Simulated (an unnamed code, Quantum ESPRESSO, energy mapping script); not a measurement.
# CrTe in the zinc-blende structure: J from the energies of magnetic orders, part 2 of 2

Aim: the exchange couplings of CrTe in the zinc-blende structure from the energies of a few collinear orders, and the ordering temperature that they give.

PBE with U = 3.85 eV on Cr d, ortho-atomic projectors; plane waves, U on orthogonalised atomic orbitals unless named otherwise, collinear spin, no spin–orbit coupling.

So far. Step 4 (Parallel start in cell B (4 atoms)): The run ends ferromagnetic. For each magnetic atom its energy differs from the parallel run of the first cell by -0.54 meV, an error that one common reference would have brought in. Step 5 (Run 4 (compensated +−; cell B, 4 atoms)): The run ends antiferromagnetic, 312.14 meV a magnetic atom above the parallel order of its cell (energies taken at zero occupation width, not the printed F).

## 6. Order 5: parallel, cell C of 6 atoms

Level of this step: PBE with U = 3.85 eV on Cr d, ortho-atomic projectors, PseudoDojo potentials (Quantum ESPRESSO).

The parallel order again, as the reference for this cell.

The input, pw.in:

```
&control
  calculation = 'scf'
  prefix = 'pw'
  outdir = './tmp/'
  pseudo_dir = './pseudo/'
  verbosity = 'low'
/
&system
  ibrav = 0
  nat = 6
  ntyp = 2
  ecutwfc = 86
  ecutrho = 344
  nbnd = 66
  occupations = 'smearing'
  smearing = 'fd'
  degauss = 0.00367493
  nspin = 2
  starting_magnetization(1) = 0.2143
/
&electrons
  conv_thr = 1.5e-08
  electron_maxstep = 120
  mixing_beta = 0.3
  mixing_mode = 'plain'
/
ATOMIC_SPECIES
  Cr 51.9961 Cr.upf
  Te 127.6000 Te.upf
CELL_PARAMETERS angstrom
  0.00000000 3.13401183 3.13401183
  -3.13401183 0.00000000 -3.13401183
  -6.26802366 -6.26802366 6.26802366
ATOMIC_POSITIONS crystal
  Cr 0.00000000 0.00000000 0.00000000
  Cr 0.33333333 0.66666667 0.66666667
  Cr 0.66666667 0.33333333 0.33333333
  Te 0.33333333 0.66666667 0.91666667
  Te 0.66666667 0.33333333 0.58333333
  Te 0.00000000 0.00000000 0.25000000
K_POINTS automatic
  8 8 3 0 0 0
HUBBARD {ortho-atomic}
U Cr-3d 3.85
```

Launch:

```
OMP_NUM_THREADS=1 mpirun -n 8 pw.x -nk 8 -in pw.in > pw.out
```

What it wrote:

```text
[banner, memory and clock lines left out]
Program PWSCF v.7.5 starts
[...]
unit-cell volume          =    1246.3779 (a.u.)^3
     number of atoms/cell      =            6
[...]
number of electrons       =        90.00
     number of Kohn-Sham states=           66
     kinetic-energy cutoff     =      86.0000  Ry
     charge density cutoff     =     344.0000  Ry
[...]
The total energy is F=E-TS. E is the sum of the following terms:
     one-electron contribution =    -685.42709058 Ry
     hartree contribution      =     365.95457485 Ry
     xc contribution           =    -227.74944598 Ry
     ewald contribution        =    -615.86901573 Ry
     Hubbard energy            =       0.22606287 Ry
     total magnetization       =    12.00 Bohr mag/cell
     absolute magnetization    =    14.67 Bohr mag/cell
     convergence has been achieved in  14 iterations
[key lines of the parts left out:]
!    total energy              =   -1162.86710696 Ry
the Fermi energy is     7.2409 ev
```

The run ends ferromagnetic. For each magnetic atom its energy differs from the parallel run of the first cell by 2.69 meV, an error that one common reference would have brought in.

## 7. Order 6: uncompensated ++−, cell C of 6 atoms

This order reverses 4 of the 12 neighbours at 4.43 Å and 4 of the 6 neighbours at 6.27 Å, counted for an average magnetic atom.

pw.in, as its differences from that of step 6:

```diff
@@ -10,6 +10,6 @@
   nat = 6
-  ntyp = 2
+  ntyp = 3
   ecutwfc = 86
   ecutrho = 344
-  nbnd = 66
+  nbnd = 63
   occupations = 'smearing'
@@ -19,2 +19,3 @@
   starting_magnetization(1) = 0.2143
+  starting_magnetization(2) = -0.2143
 /
@@ -27,3 +28,4 @@
 ATOMIC_SPECIES
-  Cr 51.9961 Cr.upf
+  Cr1 51.9961 Cr.upf
+  Cr2 51.9961 Cr.upf
   Te 127.6000 Te.upf
@@ -34,5 +36,5 @@
 ATOMIC_POSITIONS crystal
-  Cr 0.00000000 0.00000000 0.00000000
-  Cr 0.33333333 0.66666667 0.66666667
-  Cr 0.66666667 0.33333333 0.33333333
+  Cr1 0.00000000 0.00000000 0.00000000
+  Cr1 0.33333333 0.66666667 0.66666667
+  Cr2 0.66666667 0.33333333 0.33333333
   Te 0.33333333 0.66666667 0.91666667
@@ -43,2 +45,3 @@
 HUBBARD {ortho-atomic}
-U Cr-3d 3.85
+U Cr1-3d 3.85
+U Cr2-3d 3.85
```

What it wrote:

```text
[banner, memory and clock lines left out]
Program PWSCF v.7.5 starts
[...]
unit-cell volume          =    1246.3779 (a.u.)^3
     number of atoms/cell      =            6
[...]
number of electrons       =        90.00
     number of Kohn-Sham states=           63
     kinetic-energy cutoff     =      86.0000  Ry
     charge density cutoff     =     344.0000  Ry
[...]
The total energy is F=E-TS. E is the sum of the following terms:
     one-electron contribution =    -685.33267104 Ry
     hartree contribution      =     365.88070477 Ry
     xc contribution           =    -227.73967965 Ry
     ewald contribution        =    -615.86901573 Ry
     Hubbard energy            =       0.22633776 Ry
     total magnetization       =     3.91 Bohr mag/cell
     absolute magnetization    =    14.42 Bohr mag/cell
     convergence has been achieved in  15 iterations
[key lines of the parts left out:]
!    total energy              =   -1162.83657336 Ry
the Fermi energy is     7.1836 ev
```

The run ends ferrimagnetic, 138.61 meV a magnetic atom above the parallel order of its cell (energies taken at zero occupation width, not the printed F).

## 8. From energies to couplings

Each energy difference is a sum of couplings weighted by the pairs that the order reverses. A few near shells are fitted to the differences by least squares. Energies are those extrapolated to zero occupation width, not the free energies F.

Energies from the parallel order of the same cell:

| order | atoms | energy (meV a magnetic atom) | moments (μB) | moments kept as typed | opposed neighbours at 4.43, 6.27 Å |
| --- | --- | --- | --- | --- | --- |
| parallel in cell A | 4 | 0.00 | 3.92 | yes | 0, 0 |
| compensated +− in cell A | 4 | 229.84 | 3.91 | yes | 6, 6 |
| parallel in cell B | 4 | 0.00 | 3.92 | yes | 0, 0 |
| compensated +− in cell B | 4 | 312.14 | 3.91 | yes | 8, 0 |
| parallel in cell C | 6 | 0.00 | 3.92 | yes | 0, 0 |
| uncompensated ++− in cell C | 6 | 138.61 | 3.91 to 3.93 | yes | 4, 4 |

Fitted to E = −Σ J e·e over ordered pairs of unit vectors (J > 0 favours parallel moments):

| pair | distance (Å) | neighbours | J (meV) |
| --- | --- | --- | --- |
| Cr–Cr | 4.43 | 12 | 19.5 |
| Cr–Cr | 6.27 | 6 | -0.918 |

Adding the shell at 7.68 Å gives 23, -0.36 and -1.8 meV and a mean-field temperature of 1795 K, an exact solve that tests nothing.

In mean field these couplings order at 1769 K, at q = 0 (the pattern repeats with the chemical cell).

## 9. Ordering temperature by Monte Carlo

Mean field ignores fluctuations and overstates the ordering temperature, so the model is also sampled. The heat capacity peaks where order sets in.

Classical unit spins with these couplings on 10×10×10 copies of a cell that holds the lowest order (1000 spins), heat-bath sweeps, cooled from random directions, 904 sweeps to settle and 2712 measured at each temperature, averaged over 8 runs.

| T (K) | order along the lowest pattern | net moment | heat capacity (k_B a spin) |
| --- | --- | --- | --- |
| 212 | 0.95 | 0.95 | 1.04 |
| 363 | 0.91 | 0.91 | 1.06 |
| 589 | 0.84 | 0.84 | 1.18 |
| 740 | 0.79 | 0.79 | 1.23 |
| 890 | 0.73 | 0.73 | 1.35 |
| 1116 | 0.61 | 0.61 | 1.65 |
| 1267 | 0.49 | 0.49 | 2.03 |
| 1343 | 0.40 | 0.40 | 2.41 |
| 1418 | 0.28 | 0.28 | 2.09 |
| 1569 | 0.12 | 0.12 | 0.71 |
| 1795 | 0.08 | 0.08 | 0.36 |
| 1945 | 0.07 | 0.07 | 0.27 |

The smoothed heat capacity peaks at 1331 K.

## 10. Comparison

| quantity | this set | first set |
| --- | --- | --- |
| J at 4.43 Å, meV | 19.5 | 18.5 |
| J at 6.27 Å, meV | -0.918 | -0.830 |
| ordering temperature, mean field, K | 1769 | 1678 |
| heat-capacity peak, Monte Carlo, K | 1331 | 1260 |

The coupling that led in the first set goes from 18.5 to 19.5 meV.

## 11. What came out

| Property | Result |
| --- | --- |
| lowest order tried | parallel |
| largest fitted value, Cr–Cr at 4.43 Å | 19.5 meV |
| ordering temperature, mean field | 1769 K |
| heat-capacity peak, Monte Carlo | 1331 K |

Of the orders tried, CrTe in the zinc-blende structure prefers parallel moments under PBE+U (3.85 eV), QE, PseudoDojo, and the heat capacity of the fitted model peaks near 1331 K (Monte Carlo, classical spins). The coupling at 4.43 Å is 1.1 times that of the first set. The largest fitted coupling is the Cr–Cr pair at 4.43 Å, ferromagnetic at 20 meV, across a ligand at about 109°. The orders also reverse pairs at 7.68 and 8.86 Å, which are not fitted, so the fitted values hold their part too. With 3 differences for 2 couplings the fit misses by 10 meV at most, a small part of the spread. In the fitted orders moments change by up to 0.34 % against the parallel run of the same cell, so their size stays put. Every order is gapless on its mesh at this level. In a metal exchange reaches farther, and a short model of fixed moments is less apt. Monte Carlo puts the peak at 0.75 of the mean-field temperature, since mean field leaves out fluctuations. In tests on simple cubic and body-centred models such peaks lay 5 to 6 % under the bulk value. The parallel order holds 4 μB a magnetic atom, spin 2; the common factor (S+1)/S would raise the classical 1331 K to 1996 K, a correction that often overshoots. The cell was built from a prototype and relaxed; a distortion that needs a larger cell, or another structure that the compound may prefer, is not captured.

[Logs and program files are shortened in this print: banners, set-up blocks, solver, clock and traceback lines can be left out without a mark of their own.]

[Logs are printed without paths, hosts, clocks, repeated set-up lines and the standing remarks that a program may print on its own settings, such as how far it seeks lower states.]

[Hosts, paths, dates, database ids (printed as entryN), source tags and the programs' standing remarks are cut or masked in the printed files.]

[Where a cell is said to come from a database of computed structures, the database is the Materials Project.]
